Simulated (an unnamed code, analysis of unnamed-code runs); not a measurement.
## C (Fd-3m):NVH (0), local modes and isotope shifts

Which modes are local to NVH in C (Fd-3m), and how do they shift with mass?

Method: plane-wave PAW DFT, r2SCAN; finite-displacement force constants among the atoms nearest to a defect, the others at rest, in the unnamed code.

## Step 1: Starting point

The cell holds 64 atoms: 62 C, 1 N and 1 H. Cell: a = 7.121 Å, b = 7.121 Å, c = 7.121 Å, α = 90.0°, β = 90.0°, γ = 90.0°. It derives from C (space group Fd-3m). Nearest the centre at fractional (0.500, 0.500, 0.500): H64 at 0.60 Å, C23 at 1.65 Å, C38 at 1.67 Å, C60 at 1.67 Å, N16 at 1.69 Å, C34 at 2.46 Å, C57 at 2.46 Å, C51 at 2.51 Å.

The cell's shortest repeat is 7.1 Å.

## Step 2: Vibrational modes, charge 0

Displacing only the atoms next to the defect is far cheaper than the whole cell and serves for modes that stay there; each atom costs up to six self-consistent solves.

The 11 atoms nearest to the defect's starting centre are displaced in turn, the others stay at rest.

The choice cuts a shell of neighbours at 2.52 Å, so modes on the outermost atoms depend on the cut, which can also split degenerate modes.

The input, phon.q0/input.yaml:

```yaml
crystal:
  lattice:
    - [7.1205178, 0.0, 0.0]
    - [0.0, 7.1205178, 0.0]
    - [0.0, 0.0, 7.1205178]
  atoms:
    - { symbol: C, position: [0.00052715243, -0.00062967847, 0.00063048542] }
    - { symbol: C, position: [0.00119586961, 0.24929792677, 0.25129951925] }
    - { symbol: C, position: [0.25082890097, 0.00120902507, 0.25117150246] }
    - { symbol: C, position: [0.25084425129, 0.24923952886, 0.00200713848] }
    - { symbol: C, position: [0.12639436817, 0.12483768399, 0.12627343524] }
    - { symbol: C, position: [0.12663177334, 0.3760664394, 0.3771488534] }
    - { symbol: C, position: [0.3766004612, 0.12700596753, 0.37859767458] }
    - { symbol: C, position: [0.37569503499, 0.37646876949, 0.12706305616] }
    - { symbol: C, position: [1.693177e-05, -0.0003700434, 0.50056820012] }
    - { symbol: C, position: [-0.0002968588, 0.24874910349, 0.75125690781] }
    - { symbol: C, position: [0.25084284596, -0.0020054912, 0.75076170459] }
    - { symbol: C, position: [0.24946897211, 0.24925902058, 0.5062669302] }
    - { symbol: C, position: [0.1244818974, 0.12266287737, 0.62640554256] }
    - { symbol: C, position: [0.12448279761, 0.37359781386, 0.87734180408] }
    - { symbol: C, position: [0.37588726152, 0.12283876886, 0.87716322612] }
    - { symbol: "N", position: [0.36329147831, 0.36228157704, 0.63772025073] }
    - { symbol: C, position: [1.871714e-05, 0.49943582443, 0.00037389349] }
    - { symbol: C, position: [0.00015658512, 0.75020749994, 0.24979457582] }
    - { symbol: C, position: [0.24729382051, 0.50186549659, 0.24833654008] }
    - { symbol: C, position: [0.25083239717, 0.74882841904, -0.00121041494] }
    - { symbol: C, position: [0.12451324189, 0.62451152857, 0.12361293442] }
    - { symbol: C, position: [0.12451207563, 0.87638852737, 0.37549043801] }
    - { symbol: C, position: [0.36549698705, 0.63387367773, 0.36612320659] }
    - { symbol: C, position: [0.37654427463, 0.87595613324, 0.12404435059] }
    - { symbol: C, position: [0.00047430215, 0.49953014438, 0.50047341171] }
    - { symbol: C, position: [0.00119870755, 0.74870178258, 0.75070568511] }
    - { symbol: C, position: [0.24946707052, 0.49373734257, 0.75074267434] }
    - { symbol: C, position: [0.24729529611, 0.75166600453, 0.49813414097] }
    - { symbol: C, position: [0.1266359006, 0.62285390211, 0.62393406432] }
    - { symbol: C, position: [0.12639736785, 0.87372595797, 0.87516325788] }
    - { symbol: C, position: [0.37660284166, 0.62140381707, 0.87299474463] }
    - { symbol: C, position: [0.37569547563, 0.87293684539, 0.62353365982] }
    - { symbol: C, position: [0.49991965852, -0.00046721023, 0.00047260716] }
    - { symbol: C, position: [0.50002863954, 0.25563513152, 0.25652420548] }
    - { symbol: C, position: [0.75044782837, -0.00041574291, 0.25110184879] }
    - { symbol: C, position: [0.74962744631, 0.24988273811, -3.848665e-05] }
    - { symbol: C, position: [0.62678656517, 0.12497446888, 0.12593446792] }
    - { symbol: C, position: [0.64194897736, 0.367169866, 0.36850744913] }
    - { symbol: C, position: [0.87747414211, 0.12300698443, 0.37592905206] }
    - { symbol: C, position: [0.87732601807, 0.3746833791, 0.1240451909] }
    - { symbol: C, position: [0.50049898308, -0.00044337536, 0.50046605343] }
    - { symbol: C, position: [0.4948123772, 0.24945874155, 0.75054617161] }
    - { symbol: C, position: [0.74963030165, 4.243048e-05, 0.75012689461] }
    - { symbol: C, position: [0.75067658554, 0.25091389564, 0.50013929208] }
    - { symbol: C, position: [0.62334396941, 0.12626081139, 0.62446526586] }
    - { symbol: C, position: [0.62334602792, 0.3755420428, 0.87374084662] }
    - { symbol: C, position: [0.87519967352, 0.12432906724, 0.87567732946] }
    - { symbol: C, position: [0.87653652707, 0.3741221646, 0.62588289308] }
    - { symbol: C, position: [0.50050004453, 0.49953816469, 0.00044524709] }
    - { symbol: C, position: [0.49845290892, 0.75129179137, 0.24871243123] }
    - { symbol: C, position: [0.75088878322, 0.49933436888, 0.25175338037] }
    - { symbol: C, position: [0.75044565436, 0.74890141639, 0.0004199957] }
    - { symbol: C, position: [0.62461611316, 0.62445390956, 0.12596808093] }
    - { symbol: C, position: [0.6246178053, 0.87403521875, 0.37555214619] }
    - { symbol: C, position: [0.87692503106, 0.62497094421, 0.37503548886] }
    - { symbol: C, position: [0.8755764772, 0.87463468639, 0.1253678192] }
    - { symbol: C, position: [0.50003283431, 0.74347876343, 0.74436998825] }
    - { symbol: C, position: [0.75068204071, 0.49986777449, 0.74909213137] }
    - { symbol: C, position: [0.75088804144, 0.74825016217, 0.50067344438] }
    - { symbol: C, position: [0.64195383826, 0.63149704911, 0.63283852831] }
    - { symbol: C, position: [0.62678656897, 0.87407043241, 0.87503224764] }
    - { symbol: C, position: [0.87747607687, 0.62407778566, 0.87699874586] }
    - { symbol: C, position: [0.87732947056, 0.87595807046, 0.62532454953] }
    - { symbol: H, position: [0.4470781554, 0.54675728937, 0.45325985651] }
  host:
    repeats: [2, 2, 2]
    atoms:
      - { symbol: C, position: [0.0, 0.0, 0.0] }
      - { symbol: C, position: [0.0, 0.5, 0.5] }
      # ... 6 more atoms of the perfect host
basis:
  ecutwfc: 500
  xc_grid: 2
hamiltonian:
  xc: r2scan
kpoints:
  mp_grid: { grid: [1, 1, 1] }
scf:
  occupations: { method: fermi_dirac, width: 0.01 }
  max_iter: 60
output: {}
checkpoint:
  read: "../q0.relax_smeared.run"
  write: "../phon.q0.run"
  compress: false
  write_wavefunctions: false
  write_every: 100000
phonons:
  supercell: [1, 1, 1]
  displaced_sites: [15, 22, 33, 37, 43, 50, 56, 57, 58, 59, 63]
```

Launch:

```bash
$ dft run input.yaml --threads 4 --pin off --max-ram 8478MiB --backend cpu --events-out ev --progress --plain --runs-dir out
```

Numbers of over 12 decimals in the logs are rounded to 6 here.

What it wrote:

```text
[... repeated set-up lines and file paths are left out, and long positions are rounded to six places ...]
Warning: the atoms were moved onto the symmetric positions of the space group found under crystal.symmetry.tolerance 1.0e-5 (fractional; [...]
Warning: basis.xc_grid 2: finite-displacement phonons take 5 at the least, and a number is run as typed, so the frequencies can be off [figures from the program's tests cut]
Warning: checkpoint.read: the run can stay near the saved state's solution: 47 site(s) moved relative to the saved geometry (max |Δs| = 6.745e-6 fractional); [...]
Engine: dft, aarch64-unknown-linux-gnu
Pseudopotentials: kind: paw
Pseudopotential: C, paw, valence charge 4, recommended cutoff 500 eV (meta_gga), C.paw
Pseudopotential: N, paw, valence charge 5, recommended cutoff 500 eV (meta_gga), N.paw
Pseudopotential: H, paw, valence charge 1, recommended cutoff 500 eV (meta_gga), H.paw
Functional definition: r2SCAN
  parameter k0 = 0.174
  parameter k1 = 0.065
  parameter a1 = 4.9479
  exchange = r2scan_x(k0 = k0, k1 = k1, a1 = a1)
  correlation = r2scan_c
Crystal: 64 atoms, lattice volume = 361.023 Å³
Basis set: ecut = 500 eV, 9093 PW (Γ), exchange–correlation on 108×108×108 points (8 copies of the dense FFT grid, shifted against one another)
Bands: 191, of which v1, the nominal top of the filled ones, is band 127 counted from 1 (126 counted from 0)
Symmetry: 2 space group operations
k-points: 1
Non-local potential: C, projectors of the file, l = 0: 2, l = 1: 2, l = 2: 1
Non-local potential: N, projectors of the file, l = 0: 2, l = 1: 2, l = 2: 1
Non-local potential: H, projectors of the file, l = 0: 2, l = 1: 1
PAW form: soft (Blöchl's): semilocal exchange-correlation on the pseudo side does not see the compensation charge
PAW frozen core: C, regenerated for the run's functional (the file was generated under x = pbe(κ = 0.804, μ = 0.219515), c = pbe(β = 0.066725))
PAW frozen core: N, regenerated for the run's functional (the file was generated under x = pbe(κ = 0.804, μ = 0.219515), c = pbe(β = 0.066725))
PAW one-centre angular grid: C, 302 points (default); XC on 239 of its mesh's 2573 points in the sphere
PAW one-centre angular grid: N, 302 points (default); XC on 160 Gauss nodes
PAW one-centre angular grid: H, 302 points (default); XC on 160 Gauss nodes
Initial density: read from a saved state, or passed on in memory by an earlier SCF of this step, an earlier step, the calling program or the single point that the run made first, carried with its atoms to this geometry
Initial wavefunctions: pseudopotential atomic-orbital guess
Functional: x = r2scan, c = r2scan; τ floored in thin density (d = 2e-4 eV/Å³)
iter 1 solved again at ethr=2.89e-8 eV; its pass at ethr=3.10e-3 eV (dr2=7.34e-5 eV) is discarded
SCF iter   1: F=—  HF=-15986.829767 eV  |F-HF|=—  |Δ(HF+E_count)|=         —  Δρ=2.65e-6  dr2=1.08e-8  dr2_τ=1.22e-7  ethr=2.89e-8  ⟨swp⟩=14.0  Hψ=2462  notcnv=0  defer=9
preconditioner: auto → Resta (q_TF=auto, 2.573 Å⁻¹)  ε∞=4.0  [insulator: Δε(μ)=1.051 eV  Ē_g=18.125 eV  σ=0.010 eV  W_gap=1.00  n_scr=92 (ndim 8)  ℏωp=31.1 eV  f_vac=0.000  D(μ)=0.00/eV (n_scr^D=0)  ε∞_Penn≈4.0]
SCF iter   2: F=—  HF=-15986.829725 eV  |F-HF|=—  |Δ(HF+E_count)|=   4.20e-5  Δρ=1.52e-6  dr2=3.75e-9  dr2_τ=2.04e-10  ethr=4.26e-12  ⟨swp⟩=4.0  Hψ=525  notcnv=0  defer=8
SCF iter   3: F=—  HF=-15986.829725 eV  |F-HF|=—  |Δ(HF+E_count)|=   2.10e-9  Δρ=4.46e-7  dr2=4.77e-10  dr2_τ=1.54e-10  ethr=1.48e-12  ⟨swp⟩=2.0  Hψ=260  notcnv=0  defer=8
SCF iter   4: F=-15986.829725 eV  HF=-15986.829725 eV  |F-HF|=2.00e-11  |Δ(HF+E_count)|=  3.46e-11  Δρ=1.65e-7  dr2=5.59e-11  dr2_τ=7.73e-12  ethr=1.00e-12  ⟨swp⟩=21.0  Hψ=1174  notcnv=0
SCF 1 converged in 4 iterations: F = -15986.829725 eV  dr2 = 5.59e-11
[...]
SCF 2 converged in 2 iterations: F = -15986.829725 eV  dr2 = 1.18e-11
[...]
SCF 10 converged in 5 iterations: F = -15986.829567 eV  dr2 = 7.10e-13
[...]
SCF 11 converged in 7 iterations: F = -15986.829672 eV  dr2 = 1.85e-12
[...]
SCF 12 converged in 4 iterations: F = -15986.829677 eV  dr2 = 7.95e-13
[...]
SCF 13 converged in 7 iterations: F = -15986.829678 eV  dr2 = 4.66e-12
[...]
SCF 14 converged in 5 iterations: F = -15986.829660 eV  dr2 = 7.71e-13
[...]
SCF 34 converged in 5 iterations: F = -15986.829588 eV  dr2 = 3.09e-12
[...]
SCF 35 converged in 8 iterations: F = -15986.829580 eV  dr2 = 1.83e-12
[...]
SCF 36 converged in 5 iterations: F = -15986.829577 eV  dr2 = 1.72e-12
[...]
SCF 37 converged in 8 iterations: F = -15986.829588 eV  dr2 = 1.85e-12
[...]
SCF 38 converged in 6 iterations: F = -15986.829584 eV  dr2 = 1.04e-12
SCF converged after 2 iterations
Free energy (F): -15986.829725 eV
Harris-Foulkes:  -15986.829725 eV  (|F-HF|=3.64e-12)
Internal energy: -15986.829725 eV  (E = F + TS)
E sigma→0 (E₀):  -15986.829725 eV
Fermi energy:    14.599079 eV
--- Per-component energies (eV) ---
  E_band       = 924.877813
  E_kinetic    = 5889.048299
  E_local      = -4105.413836  (includes V_loc(G=0)·N_el)
  E_nonlocal   = 1677.706012
  E_hartree    = 939.823644
  E_xc         = -3041.627509
  E_vxc        = -4205.979135  (∫ρ·V_xc dr)
  E_paw        = -6378.025414  (= ΣΔE_a)
  E_vpaw       = -432.923062  (= ΣTr[D̂ρ^β])
  E_aug_tail   = -0.000235  (compensation charges beyond the density's cutoff)
  E_vtau       = 222.792448  (kinetic-family band-sum trace: ∫τ·v_τ [+ j·A + Jᵃ·Aᵃ] dr)
  E_ewald      = -10966.775150
  E_core_change = -1.565536  (= ΣΔE_core)
  E_smearing   = -0.000000  (= −TS)
  E_closure    = 0.000000  (closes the sum)
  Σ components = -15986.829725   (vs F -15986.829725, Δ=0.00e0)
--- Forces (eV/Å), atoms counted from 1 ---
  atom   1  C     -0.00043097     0.00023768    -0.00023768
  atom   2  C     -0.00019969     0.00003867    -0.00005375
  [... 13 atoms left out ...]
  atom  16  N      0.00073239     0.00142812    -0.00142812
  [... 6 atoms left out ...]
  atom  23  C      0.00315051    -0.00473508     0.00473508
  [... 10 atoms left out ...]
  atom  34  C      0.00085703     0.00155504     0.00132843
  [... 3 atoms left out ...]
  atom  38  C     -0.00169420    -0.00147615    -0.00217245
  [... 5 atoms left out ...]
  atom  44  C     -0.00063409     0.00091508     0.00054947
  [... 6 atoms left out ...]
  atom  51  C     -0.00069411     0.00064700     0.00066098
  [... 5 atoms left out ...]
  atom  57  C      0.00085703    -0.00132843    -0.00155504
  [... 1 atom left out ...]
  atom  59  C     -0.00069411    -0.00066098    -0.00064700
  atom  60  C     -0.00169420     0.00217245     0.00147615
  [... 3 atoms left out ...]
  atom  64  H     -0.00113719     0.00353257    -0.00353257
  max |Σ_I F_I| component: 4.11e-3 eV/Å
--- Band table (eV) ---
  k-point 0: bands = ["-9.6957", "-8.0432", "-7.2869", "-7.2602", [... 183 left out ...] "24.4084", "24.4342", "24.5320", "24.5522"]
--- Phonons: 36 displaced members + reference (amplitude 0.0025 Å, Σ member SCF iterations 228) ---
  symmetry images taken by strict's conditions (phonons.symmetry_images: auto; settled by no image being taken that strict refuses)
  force constants formed among 11 of 64 sites (N 15, C 22, C 33, C 37, C 43, C 50, C 56, C 57, C 58, C 59, H 63); the other 53 at rest. The modes move the named sites alone.
  the frequencies, the zero-point energy and the sums are of the block with the acoustic sum rule laid on its rows. Row sums over every site: 4.9e-2 eV/Å² at the most
  transpose residual: 1.8e-4 eV/Å²
  largest component of a force at the reference: 4.7e-3 eV/Å on a named site, 2.0e-3 eV/Å on a site at rest
  frequencies among the named sites at Γ of the cell (cm⁻¹): 575.03 633.00 683.94 715.96 721.38 722.08 722.20 873.08 877.50 888.63 897.73 899.66 934.41 934.60 958.70 962.76 968.73 971.13 987.68 1013.47 1070.35 1077.97 1082.07 1091.62 1098.06 1106.66 1257.16 [...]
  unstable modes among the named sites: 0
  frequencies as built, with no sum rule (cm⁻¹): 574.68 632.64 683.32 715.86 721.31 721.67 721.93 873.17 877.37 888.59 897.83 899.68 934.33 934.75 958.79 962.57 968.69 970.97 987.69 1013.51 1070.52 1077.90 1082.20 1091.60 1098.16 1106.83 1257.02 1257.45 [...]
  zero-point energy: 2.157663 eV/cell   skipped modes (ω ≤ 0): 0
  not written: the harmonic force-constant file, the file of eigenvectors (these modes' are written with the force constants), the density of states and the dispersion, which are of every site
```

Wall time 2 min (4 threads of Arm Neoverse V2, shared host); peak memory 0.68 GiB; 7.6 min of CPU time.

The column dr2 measures how far the density is from self-consistency, as an energy; F and HF (Harris–Foulkes) agree once it is small.

Frequencies (cm⁻¹): 575, 633, 684, 716, 721, 722, 722, 873, 878, 889, 898, 900, 934, 935, 959, 963, 969, 971, 988, 1013, 1070, 1078, 1082, 1092, 1098, 1107, 1257, 1258, 1323, 1341, 1342, 1436, 3380.

The highest modes, neighbours within 0.3 cm⁻¹ together, with the atoms that hold the largest share of the mass-weighted motion:

| mode (cm⁻¹) | modes | mostly on | share |
| --- | --- | --- | --- |
| 3380 | 1 | H64 | 0.93 |
| 1436 | 1 | H64 | 0.87 |
| 1342 | 1 | H64 | 0.66 |
| 1341 | 1 | 6 C atoms | 0.96 |
| 1323 | 1 | 7 C atoms | 0.81 |
| 1258 | 1 | 8 C atoms | 1.00 |
| 1257 | 1 | 8 C atoms | 1.00 |
| 1107 | 1 | 6 C atoms | 0.99 |
| 1098 | 1 | 6 C atoms | 0.96 |
| 1092 | 1 | 6 C atoms | 1.00 |
| 1082 | 1 | 6 C atoms | 0.99 |
| 1078 | 1 | 6 C atoms | 1.00 |

Displacements in the mode at 3380 cm⁻¹, the longest set to 1:

| atom | x | y | z |
| --- | --- | --- | --- |
| H64 | 0.55 | -0.59 | 0.59 |
| C23 | -0.04 | 0.05 | -0.05 |

The same force constants with one atom's mass changed (harmonic; one of equivalent atoms and modes; a selection: the three modes with most weight on each atom were tried, and rows pass where the shift fits the atom's share). 0.113 u is the muon, whose zero-point motion makes the harmonic value poor.

| atom | mass (u) | new mass (u) | mode (cm⁻¹) | with the new mass (cm⁻¹) | old over new |
| --- | --- | --- | --- | --- | --- |
| C38 | 12.011 | 13.003 | 1341 | 1333 | 1.006 |
| C23 | 12.011 | 13.003 | 971 | 950 | 1.023 |
| C38 | 12.011 | 13.003 | 633 | 625 | 1.013 |
| C38 | 12.011 | 13.003 | 575 | 564 | 1.019 |
| C38 | 12.011 | 14.003 | 633 | 619 | 1.022 |
| H64 | 1.008 | 0.113 | 3380 | 9766 | 0.346 |
| H64 | 1.008 | 2.014 | 3380 | 2482 | 1.362 |
| H64 | 1.008 | 2.014 | 1436 | 1134 | 1.266 |
| H64 | 1.008 | 2.014 | 1342 | 1111 | 1.208 |
| H64 | 1.008 | 3.016 | 3380 | 2108 | 1.603 |

## Step 3: What came out

```json
{
 "atoms displaced": "11",
 "highest modes": "3380, 1436, 1342, 1341 cm⁻¹",
 "highest mode lies on": "H64, share 0.93"
}
```

**Reading.** The highest mode among the displaced atoms lies at 3380 cm⁻¹, with a share of 0.93 on H64. More than 3 % above the host's highest zone-centre mode (1299 cm⁻¹, from a linear-response run of the host's unit cell, which may be at another functional or a lower cutoff, so it is good to some per cent) lie 3380 cm⁻¹ (H64), 1436 cm⁻¹ (H64), 1342 cm⁻¹ (H64), 1341 cm⁻¹ (6 C atoms). A mode above the host's spectrum can't spread into the crystal, and holding atoms can only lower the highest mode, so that one is local unless the host has higher modes off the zone centre. In the relaxed cell the nearest neighbours of H64 are C23 at 1.05 Å, N16 at 1.95 Å and C60 at 1.98 Å. Deuterium moves the 3380 cm⁻¹ mode to 2482 cm⁻¹, a ratio of 1.362 against √2 = 1.414 for a hydrogen on a fixed wall. These values are harmonic: anharmonicity lowers a free stretch of hydrogen by some per cent, and for hydrogen in a short hydrogen bond or a bridge it is much larger. Limits: harmonic modes at zero temperature, the far atoms held, one cell of 64 atoms sampled at the zone centre, and r2SCAN's own bond lengths, which move frequencies by a few per cent. The run warns that the grid of the exchange–correlation energy is coarse for finite displacements.

[Logs are printed without paths, hosts, clocks, repeated set-up lines and the standing remarks that a program may print on its own settings, such as how far it seeks lower states.]

[Hosts, paths, dates, database ids (printed as entryN), source tags and the programs' standing remarks are cut or masked in the printed files.]

[For some hosts the program warned that the k-mesh of the response run may be too coarse for force constants and the static dielectric constant; such warnings are not shown here.]
